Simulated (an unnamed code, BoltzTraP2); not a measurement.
# Band extrema and thermoelectric coefficients of LuAsN2 (invented, started as alpha-NaFeO2), part 2 of 3

Aim: where do the bands of LuAsN2 (invented, started as alpha-NaFeO2) have their extrema, how heavy are electrons and holes, and what Seebeck coefficient follows?

unnamed code; DFT PBE, scalar-relativistic, plane waves, PAW.

So far, gap on the ground-state mesh (eV): step 2 (a first look on a coarse mesh) 0.102; step 3 (relaxing cell and atoms, k-mesh 9×9×9) 0.457; step 4 (relaxing cell and atoms, k-mesh 12×12×12, smearing width 0.02 eV) 0.213. The relaxed cell has a = 3.335, c = 16.245 Å (conventional setting).

### Step 5. Tighter thresholds

The runs that follow take small differences, which need a base closer to rest than an ordinary relaxation gives.

The input, input.yaml:

```yaml
crystal:
  lattice:
    - [1.6674192502, 0.9626847804, 5.4150999798]
    - [-1.6674192502, 0.9626847804, 5.4150999798]
    - [0.0, -1.9253700785, 5.4150998877]
  atoms:
    - { symbol: As, position: [1.0, 0.0, 0.0] }
    - { symbol: Lu, position: [0.5, 0.5, 0.5] }
    - { symbol: "N", position: [0.2480720125, 0.2480720125, 0.2480720125] }
    - { symbol: "N", position: [0.7519279875, 0.7519279875, 0.7519279875] }
kpoints:
  mp_grid: { grid: [12, 12, 12] }
hamiltonian:
  xc: pbe
scf:
  occupations: { method: gaussian, width: 0.01 }
output:
  forces: true
  stress: true
  eigenvalues: true
  write_density: true
  write_potential: true
  elf: true
  volumetric_format: npy
relax:
  adjacent_minimum: "off"
  f_tol: 0.001
  max_steps: 60
  cell: { stress_tol: 0.01 }
```

On the command line:

```
> dft run input.yaml --threads 2 --pin off --max-ram 5120MiB --backend cpu --events-out ev --progress --plain --runs-dir out
```

Numbers of over 12 decimals in the logs are rounded to 6 here.

Log:

```text
[...]
Crystal: 4 atoms, lattice volume = 52.154 Å³
Basis set: ecut = 420 eV, 1033 PW (Γ), FFT grids on a1−a2, a2, −a2+a3, exchange–correlation on 48×80×48 points (8 copies of the dense FFT grid, shifted against one another)
Bands: 30, of which v1, the nominal top of the filled ones, is band 25 counted from 1 (24 counted from 0)
Symmetry: 12 space group operations
[...]
k-points: 189 of 1728
[...]
SCF iter   1: F=—  HF=-20357.851299 eV  |F-HF|=—  |Δ(HF+E_count)|=         —  Δρ=3.41e-3  dr2=7.69e-3  ethr=1.77e-3  ⟨swp⟩=5.8  Hψ=27044  notcnv=0
[...]
SCF iter   7: F=-20357.848182 eV  HF=-20357.848182 eV  |F-HF|=5.59e-8  |Δ(HF+E_count)|=   1.50e-7  Δρ=1.14e-5  dr2=6.56e-8  ethr=2.00e-10  ⟨swp⟩=15.3  Hψ=62782  notcnv=0
SCF 1 converged in 7 iterations: F = -20357.848182 eV  dr2 = 6.56e-8
[...]
relax step   1: F+E_penalty+E_count = -20357.84818208 eV  Δ(F+E_penalty+E_count) = +0.000e0 eV  max|allowed force component| = 5.376e-4 eV/Å  Δτ_max = 0.0000 Å  P = -0.001 GPa  Ω = 52.154 Å³  (7 SCF iters, dr2 threshold 1.00e-7 eV, accepted)
[...]
SCF iter   7: F=-20357.848182 eV  HF=-20357.848182 eV  |F-HF|=0.00e0  |Δ(HF+E_count)|=    0.00e0  Δρ=2.85e-8  dr2=6.19e-13  ethr=1.00e-12  ⟨swp⟩=7.6  Hψ=36111  notcnv=0
SCF 2 converged in 7 iterations: F = -20357.848182 eV  dr2 = 6.19e-13
relax step   2: F+E_penalty+E_count = -20357.84818213 eV  Δ(F+E_penalty+E_count) = -5.346e-8 eV  max|allowed force component| = 5.613e-4 eV/Å  Δτ_max = 0.0000 Å  P = -0.001 GPa  Ω = 52.154 Å³  stress off target by 7.57e-3 GPa  SCF on the basis re-selected at this cell (its energy is not comparable with the rows above)  (7 SCF iters)
[...]
SCF converged after 7 iterations
Free energy (F): -20357.848182 eV
[...]
Internal energy: -20357.848182 eV  (E = F + TS)
E sigma→0 (E₀):  -20357.848182 eV
Fermi energy:    15.273730 eV
[...]
--- Forces (eV/Å), atoms counted from 1 ---
  atom   1  As    -0.00000000     0.00000000     0.00000000
  atom   2  Lu     0.00000000     0.00000000     0.00000000
  atom   3  N      0.00000000     0.00000000    -0.00056133
  atom   4  N      0.00000000    -0.00000000     0.00056133
  max |Σ_I F_I| component: 4.63e-18 eV/Å
--- Stress (GPa, compression-positive) ---
        0.002285       0.000000      -0.000000
        0.000000       0.002285       0.000000
        0.000000       0.000000      -0.007572
  P = ⅓ Tr σ = -0.0010 GPa (-0.010 kbar)
--- Band table (eV; the first three rows and the last of 189) ---
  k-point 0: bands = [... 21 lower, 12.4808, 13.1358, 13.3164, 13.3164, 16.4444, 18.0365, 18.0365, 18.8878, ... 1 higher]
  k-point 1: bands = [... 21 lower, 12.0222, 13.2520, 13.3083, 13.9450, 16.4081, 17.5387, 17.9917, 18.8103, ... 1 higher]
  k-point 2: bands = [... 21 lower, 11.7596, 13.1671, 13.3279, 14.1004, 16.7906, 17.1449, 17.9371, 18.5338, ... 1 higher]
  k-point 188: bands = [... 21 lower, 11.8030, 13.6591, 13.6591, 15.1675, 15.3800, 16.9959, 16.9959, 19.2200, ... 1 higher]
--- Relaxed structure (1 steps of the walk, 1 accepted, 1 SCFs on fresh bases) ---
[...]
cell:  # Å, volume = 52.1539 Å³
    - [1.667419, 0.962685, 5.415100]
    - [-1.667419, 0.962685, 5.415100]
    - [0.0, -1.925370, 5.415100]
  atoms:
    - { symbol: As, position: [1.0, 5.551115123125783e-17, 5.551115123125783e-17] }
    - { symbol: Lu, position: [0.5, 0.5, 0.500000] }
    - { symbol: N, position: [0.2480720125, 0.2480720125, 0.2480720125] }
    - { symbol: N, position: [0.751928, 0.751928, 0.751928] }
```

Run time: 22 s. Hardware: 2 threads of Arm Neoverse V2, shared host; peak memory 0.54 GiB; 44 s of CPU time.

Little changed from the start: no atom moved by 0.005 Å and no cell edge by 0.1 %.

Numbers from this step:

```yaml
pressure: -0.001001 GPa
```

Electrostatic potential energy in the ac plane of the conventional cell at fractional y = 0.333, with atoms of As and Lu and N within 0.2 Å of it. With pseudopotentials it is smooth inside the atoms' cores, unlike the true potential.

Ten even steps from '_' (-44 eV) to '@' (17 eV), each cell a mean:
```
@@%%%%%%%%@@@@@@@@@@@@@@@@@@
@@@@@@@@@@@@@@@@@@@@@@@@@@@@
@@@@@@@@@@@@%%##**++****%%@@
%%@@@@@@%%##==__________--**
%%@@@@@@@@##++::______..==##
@@@@@@@@@@@@@@%%######%%%%@@
@@@@@@@@@@@@@@@@@@@@@@@@@@@@
%%%%%%%%%%@@@@@@@@@@@@@@@@@@
@@%%%%%%%%@@@@@@@@@@@@@@@@@@
@@@@@@@@@@@@@@++::....==%%@@
@@@@@@@@@@@@@@**==::--++%%@@
%%######%%%%@@@@@@@@@@@@@@%%
%%%%####%%%%@@@@@@@@@@@@@@@@
@@@@@@@@@@@@@@@@@@@@@@@@@@@@
@@@@@@@@@@@@@@%%########%%@@
@@@@@@@@@@%%**##@@@@@@%%**##
@@@@@@@@@@%%####%%%%%%##**##
@@@@@@@@@@@@@@%%%%%%%%%%@@@@
@@@@@@@@@@@@@@@@@@@@@@@@@@@@
%%######%%%%@@@@@@@@@@@@@@%%
%%%%####%%%%@@@@@@@@@@@@@@@@
@@@@@@@@@@@@%%++::__..==%%@@
@@@@@@@@@@@@@@##==--==**%%@@
%%%%##%%%%@@@@@@@@@@@@@@@@@@
```
Columns run along a (3.3 Å; values clipped at the 3rd and 97th percentile), rows up along c (16.2 Å), edges of the conventional cell, whose origin can differ from the input's. Atoms in or near the plane, at fractional coordinates: As at (0.67, 0.33), Lu at (0.67, 0.83), N at (0.67, 0.58), N at (0.67, 0.09).

ELF in the ac plane of the conventional cell at fractional y = 0.333, with atoms of As and Lu and N within 0.2 Å of it. It is the smooth field of the valence electrons, not physical close to the nuclei.

Values, 24 rows by 14 columns, each cell a mean:
```
0.36 0.43 0.46 0.44 0.39 0.29 0.19 0.10 0.07 0.06 0.06 0.09 0.16 0.25
0.41 0.49 0.53 0.52 0.45 0.33 0.21 0.10 0.06 0.04 0.05 0.08 0.15 0.27
0.31 0.48 0.56 0.52 0.38 0.23 0.19 0.28 0.37 0.43 0.40 0.31 0.20 0.17
0.13 0.13 0.19 0.17 0.13 0.26 0.55 0.79 0.84 0.84 0.84 0.82 0.66 0.36
0.15 0.21 0.28 0.23 0.15 0.21 0.45 0.72 0.80 0.82 0.81 0.75 0.56 0.30
0.40 0.54 0.61 0.58 0.46 0.26 0.15 0.16 0.21 0.25 0.24 0.19 0.16 0.22
0.38 0.45 0.49 0.47 0.41 0.30 0.19 0.09 0.06 0.04 0.05 0.08 0.16 0.26
0.38 0.45 0.48 0.47 0.41 0.31 0.21 0.12 0.09 0.08 0.08 0.10 0.16 0.26
0.35 0.41 0.44 0.43 0.38 0.34 0.36 0.44 0.50 0.54 0.52 0.46 0.37 0.32
0.35 0.22 0.18 0.20 0.30 0.52 0.70 0.75 0.62 0.46 0.55 0.72 0.74 0.60
0.26 0.13 0.09 0.09 0.18 0.42 0.66 0.77 0.70 0.60 0.65 0.75 0.71 0.53
0.17 0.23 0.27 0.24 0.16 0.12 0.19 0.38 0.52 0.58 0.55 0.43 0.26 0.16
0.15 0.20 0.23 0.21 0.16 0.11 0.08 0.09 0.11 0.13 0.12 0.10 0.09 0.10
0.37 0.44 0.46 0.45 0.40 0.31 0.23 0.16 0.14 0.13 0.13 0.14 0.18 0.26
0.37 0.44 0.49 0.47 0.41 0.36 0.37 0.42 0.46 0.48 0.47 0.44 0.37 0.33
0.32 0.20 0.15 0.17 0.28 0.46 0.58 0.54 0.44 0.43 0.43 0.51 0.60 0.53
0.33 0.24 0.21 0.22 0.28 0.42 0.55 0.57 0.50 0.47 0.48 0.54 0.57 0.48
0.43 0.51 0.56 0.53 0.45 0.34 0.30 0.32 0.36 0.38 0.37 0.34 0.32 0.34
0.30 0.34 0.36 0.35 0.32 0.25 0.18 0.12 0.10 0.10 0.10 0.12 0.17 0.23
0.14 0.21 0.26 0.25 0.18 0.11 0.09 0.11 0.16 0.20 0.18 0.13 0.09 0.09
0.13 0.17 0.21 0.20 0.17 0.19 0.30 0.51 0.64 0.69 0.67 0.58 0.37 0.20
0.30 0.14 0.08 0.11 0.24 0.50 0.71 0.77 0.62 0.46 0.55 0.74 0.77 0.61
0.34 0.26 0.24 0.24 0.29 0.46 0.63 0.73 0.69 0.60 0.64 0.72 0.68 0.54
0.39 0.46 0.49 0.47 0.41 0.32 0.27 0.30 0.36 0.39 0.38 0.33 0.29 0.31
```
Columns run along a (3.3 Å), rows up along c (16.2 Å), edges of the conventional cell, whose origin can differ from the input's. Atoms in or near the plane, at fractional coordinates: As at (0.67, 0.33), Lu at (0.67, 0.83), N at (0.67, 0.58), N at (0.67, 0.09).

Valence density in the ac plane of the conventional cell at fractional y = 0.333, with atoms of As and Lu and N within 0.2 Å of it. It is the smooth field of the valence electrons, not physical close to the nuclei.

Ten steps, logarithmic in the rise over the least value, from '0' (0 e/Å³) to '9' (28 e/Å³), each cell a mean:
```
11111000000000
11111000000000
11111112333211
10000247999853
10000136898742
11111101121111
11111000000000
11111100000000
11111111111111
10000124455431
10000123454421
11221111111111
11221000000000
11111100000000
11111111222111
10000125898632
10000125787531
11111111111111
11111000000000
12221100000000
11111111222111
10000124555432
10000123444321
11111100111101
```
Columns run along a (3.3 Å), rows up along c (16.2 Å), edges of the conventional cell, whose origin can differ from the input's. Atoms in or near the plane, at fractional coordinates: As at (0.67, 0.33), Lu at (0.67, 0.83), N at (0.67, 0.58), N at (0.67, 0.09).

### Step 6. Bands over the whole zone

Transport needs the bands over the whole zone. They are solved at fixed density on 18×18×18 points, with empty bands.

The input, input.yaml:

```yaml
crystal:
  lattice:
    - [1.6674192502, 0.9626847803, 5.4150999798]
    - [-1.6674192502, 0.9626847803, 5.4150999798]
    - [0.0, -1.9253700785, 5.4150998877]
  atoms:
    - { symbol: As, position: [1.0, 0.0, 0.0] }
    - { symbol: Lu, position: [0.5, 0.5, 0.5] }
    - { symbol: "N", position: [0.2480720125, 0.2480720125, 0.2480720125] }
    - { symbol: "N", position: [0.7519279875, 0.7519279875, 0.7519279875] }
kpoints:
  mp_grid: { grid: [12, 12, 12] }
  band_path:
    path:
      - [[0.0, 0.0, 0.0], [0.5, 0.5, 0.5], [0.81226335, 0.18773665, 0.5]]
      - [[0.5, -0.18773665, 0.18773665], [0.5, 0.0, 0.0], [0.0, 0.0, 0.0], [0.34386832, -0.34386832, 0.0]]
      - [[0.65613168, 0.0, 0.34386832], [0.5, 0.0, 0.5], [0.0, 0.0, 0.0]]
    npoints: 8
hamiltonian:
  xc: pbe
scf:
  occupations: { method: gaussian, width: 0.01 }
  n_extra_bands: 10
output:
  eigenvalues: true
  boltztrap: { nscf_kmesh: [18, 18, 18] }
checkpoint:
  read: start.run
  write: ck
  compress: false
  write_wavefunctions: false
  write_every: 100000
```

Log:

```text
Warning: checkpoint.read: basis.xc_grid differs: saved 2, current 1 (points along each axis for each point of the dense box; where the key is left out runs that use forces, runs that use the stress, dielectric runs by a finite field, finite-displacement phonons, runs of phonons.displacement_patterns under a GGA or a meta-GGA, phonons by method: dfpt, dielectric runs by the response, runs on support functions, runs on [...]
Warning: checkpoint.read: basis.fft_grid_basis: the saved state records [[1, -1, 0], [0, 1, 0], [0, -1, 1]]; without it this run's FFT boxes would lie on [[1, 0, -1], [0, 1, -1], [0, 0, 1]]; this run lays them on the saved basis, on which the saved density and orbitals are stored
[...]
Crystal: 4 atoms, lattice volume = 52.154 Å³
Basis set: ecut = 420 eV, 1033 PW (Γ), FFT grids on a1−a2, a2, −a2+a3
Bands: 35, of which v1, the nominal top of the filled ones, is band 25 counted from 1 (24 counted from 0)
Symmetry: 12 space group operations
[...]
k-points: 189 of 1728
[...]
SCF iter   1: F=—  HF=-20357.848175 eV  |F-HF|=—  |Δ(HF+E_count)|=         —  Δρ=3.68e-7  dr2=2.99e-11  ethr=5.72e-9  ⟨swp⟩=5.9  Hψ=66036  notcnv=0
eigensolver tolerance schedule: the retry pair's looser diagonalisation over-reported the residual by 95577.07 of it (diagonalisation noise at 0.21 of the residual, at the tolerance the schedule requests for it); recorded, not acted on — ethr = c·dr2/N_el stays at c = 1.0e-1
[...]
SCF iter   6: F=-20357.848175 eV  HF=-20357.848175 eV  |F-HF|=0.00e0  |Δ(HF+E_count)|=    0.00e0  Δρ=1.28e-8  dr2=4.68e-14  ethr=1.00e-12  ⟨swp⟩=2.0  Hψ=16871  notcnv=0
SCF 1 converged in 6 iterations: F = -20357.848175 eV  dr2 = 4.68e-14
[...]
NSCF: frozen V_eff on 59 k-points
[...]
SCF converged after 6 iterations
Free energy (F): -20357.848175 eV
[...]
Internal energy: -20357.848175 eV  (E = F + TS)
E sigma→0 (E₀):  -20357.848175 eV
Fermi energy:    15.273731 eV
[...]
--- Band table (eV; the first three rows and the last of 189) ---
  k-point 0: bands = [... 21 lower, 12.4808, 13.1358, 13.3164, 13.3164, 16.4444, 18.0365, 18.0365, 18.8878, ... 6 higher]
  k-point 1: bands = [... 21 lower, 12.0222, 13.2520, 13.3083, 13.9450, 16.4081, 17.5387, 17.9917, 18.8103, ... 6 higher]
  k-point 2: bands = [... 21 lower, 11.7596, 13.1671, 13.3279, 14.1004, 16.7906, 17.1449, 17.9371, 18.5338, ... 6 higher]
  k-point 188: bands = [... 21 lower, 11.8030, 13.6591, 13.6591, 15.1675, 15.3800, 16.9959, 16.9959, 19.2200, ... 6 higher]
```

Wall time 26 s (2 threads); peak memory 0.69 GiB; 51 s of CPU time.

The electronic bands at the labelled points (eV, zero at the Fermi level of the run; v1 is the highest filled band, c1 the lowest empty one):

```csv
point,v4,v3,v2,v1,c1,c2,c3,c4
Γ,-2.79,-2.14,-1.96,-1.96,1.17,2.76,2.76,3.61
halfway,-3.41,-1.79,-1.79,-1.08,0.79,2.19,2.19,3.88
T,-3.47,-1.61,-1.61,-0.11,0.11,1.72,1.72,3.95
halfway,-3.76,-3.08,-2.22,-1.30,1.50,2.53,2.73,3.16
H2,-4.22,-2.97,-2.47,-1.63,2.11,2.58,3.36,4.24
jump to H0,-4.22,-2.97,-2.47,-1.63,2.11,2.58,3.36,4.24
halfway,-4.17,-3.07,-2.77,-1.49,2.56,3.04,3.25,3.61
L,-4.24,-2.74,-1.97,-0.78,1.49,2.64,2.69,3.33
halfway,-3.78,-2.67,-2.10,-1.13,1.61,2.65,2.71,2.97
Γ,-2.79,-2.14,-1.96,-1.96,1.17,2.76,2.76,3.61
halfway,-3.38,-3.21,-2.43,-1.53,2.17,2.57,3.10,3.83
S0,-4.21,-3.10,-2.48,-1.68,2.20,2.63,3.54,4.30
jump to S2,-4.21,-3.10,-2.48,-1.68,2.20,2.63,3.54,4.30
halfway,-4.10,-3.04,-2.37,-2.09,1.78,1.81,2.99,3.65
F,-3.42,-3.25,-3.14,-2.98,0.77,1.74,3.41,3.81
halfway,-3.77,-2.03,-1.97,-0.93,0.95,2.16,2.18,3.08
Γ,-2.79,-2.14,-1.96,-1.96,1.17,2.76,2.76,3.61
```

The path shows a direct gap of 0.21 eV (valence top at T, conduction bottom at T).

### Step 7. Effective masses

The curvature is taken from levels at small steps around each extremum, in 13 directions and at two step lengths.

input.yaml, the sections that differ from step 6:

```yaml
kpoints:
  mp_grid: { grid: [12, 12, 12] }
output:
  eigenvalues: true
  eigenstates:
    kpoints:
      - [-0.5, -0.5, -0.5]
      - [-0.497876976, -0.502123024, -0.5]
      - [-0.498774272, -0.498774272, -0.502451457]
      - [-0.493105281, -0.493105281, -0.493105281]
      - [-0.497632074, -0.500634484, -0.501733442]
      - [-0.499365516, -0.502367926, -0.498266558]
      - [-0.493623492, -0.496625902, -0.495124697]
      - [-0.503374098, -0.506376508, -0.504875303]
      [... 151 more points cut here ...]
# crystal, hamiltonian, scf, checkpoint: as in step 6
```

Log:

```text
[...]
Crystal: 4 atoms, lattice volume = 52.154 Å³
Basis set: ecut = 420 eV, 1033 PW (Γ), FFT grids on a1−a2, a2, −a2+a3
Bands: 35, of which v1, the nominal top of the filled ones, is band 25 counted from 1 (24 counted from 0)
Symmetry: 12 space group operations
[...]
k-points: 189 of 1728
[...]
SCF iter   6: F=-20357.848175 eV  HF=-20357.848175 eV  |F-HF|=0.00e0  |Δ(HF+E_count)|=    0.00e0  Δρ=1.28e-8  dr2=4.68e-14  ethr=1.00e-12  ⟨swp⟩=2.0  Hψ=16871  notcnv=0
SCF 1 converged in 6 iterations: F = -20357.848175 eV  dr2 = 4.68e-14
[...]
SCF converged after 6 iterations
Free energy (F): -20357.848175 eV
[...]
Internal energy: -20357.848175 eV  (E = F + TS)
E sigma→0 (E₀):  -20357.848175 eV
Fermi energy:    15.273731 eV
[...]
--- Band table (eV; the first three rows and the last of 189) ---
  k-point 0: bands = [... 21 lower, 12.4808, 13.1358, 13.3164, 13.3164, 16.4444, 18.0365, 18.0365, 18.8878, ... 6 higher]
  k-point 1: bands = [... 21 lower, 12.0222, 13.2520, 13.3083, 13.9450, 16.4081, 17.5387, 17.9917, 18.8103, ... 6 higher]
  k-point 2: bands = [... 21 lower, 11.7596, 13.1671, 13.3279, 14.1004, 16.7906, 17.1449, 17.9371, 18.5338, ... 6 higher]
  k-point 188: bands = [... 21 lower, 11.8030, 13.6591, 13.6591, 15.1675, 15.3800, 16.9959, 16.9959, 19.2200, ... 6 higher]
```

It took 13 s on 2 threads; peak memory 0.52 GiB; 26 s of CPU time.

This step gave:

* gap: 0.2125 eV
* least direct gap at the extrema: 0.2125 eV

Principal masses from central differences at 0.008 and 0.03 1/Å; none where several bands meet, where no mass tensor could be fitted or where the gap at the point is too small for a parabola. Band extrema:

```csv
band,point,k1,k2,k3,valleys in the zone,degeneracy,E - E_VBM (eV),direct gap there (eV),m1 (m_e),m2 (m_e),m3 (m_e),DOS mass of one valley (m_e),conductivity mass (m_e),non-parabolicity (1/eV)
conduction,T,-0.5,-0.5,-0.5,1,1,0.2125,0.2125,0.0869,0.136,0.136,0.117,0.115,3
conduction,F,0,-0.5,-0.5,3,1,0.8777,3.752,0.241,0.381,1.34,0.498,0.399,-
valence,T,-0.5,-0.5,-0.5,1,1,0,0.2125,0.0804,0.167,0.167,0.131,0.123,3.3
```

Cartesian directions of the cell. Directional masses, by row:

```csv
band,point,branch from the edge,offset from the edge (eV),m along 100 (m_e),m along 010 (m_e),m along 001 (m_e),m along 110 (m_e),m along 101 (m_e),m along 011 (m_e),m along 111 (m_e)
conduction,T,1,0,0.136,0.136,0.0868,0.136,0.106,0.106,0.115
conduction,F,1,0,0.472,0.288,0.519,0.618,0.807,0.445,1.11
valence,T,1,0,0.167,0.167,0.0803,0.167,0.109,0.108,0.123
```

Band alignment, in eV, zero at the valence-band maximum:

```csv
,energy (eV)
conduction T,0.21
conduction F,0.88
valence T,0.00
```

The refined gap is 0.212 eV, within a few meV of the value on the ground-state mesh. Spin–orbit coupling is left out, and with these heavy atoms it can move the edges and change the masses.

(Continued in part 3 of 3.)

[Launcher and loader lines and one remark on files are left out of these logs.]

[Logs are printed without paths, hosts, clocks, repeated set-up lines and the standing remarks that a program may print on its own settings, such as how far it seeks lower states.]

[Hosts, paths, dates, database ids (printed as entryN), source tags and the programs' standing remarks are cut or masked in the printed files.]
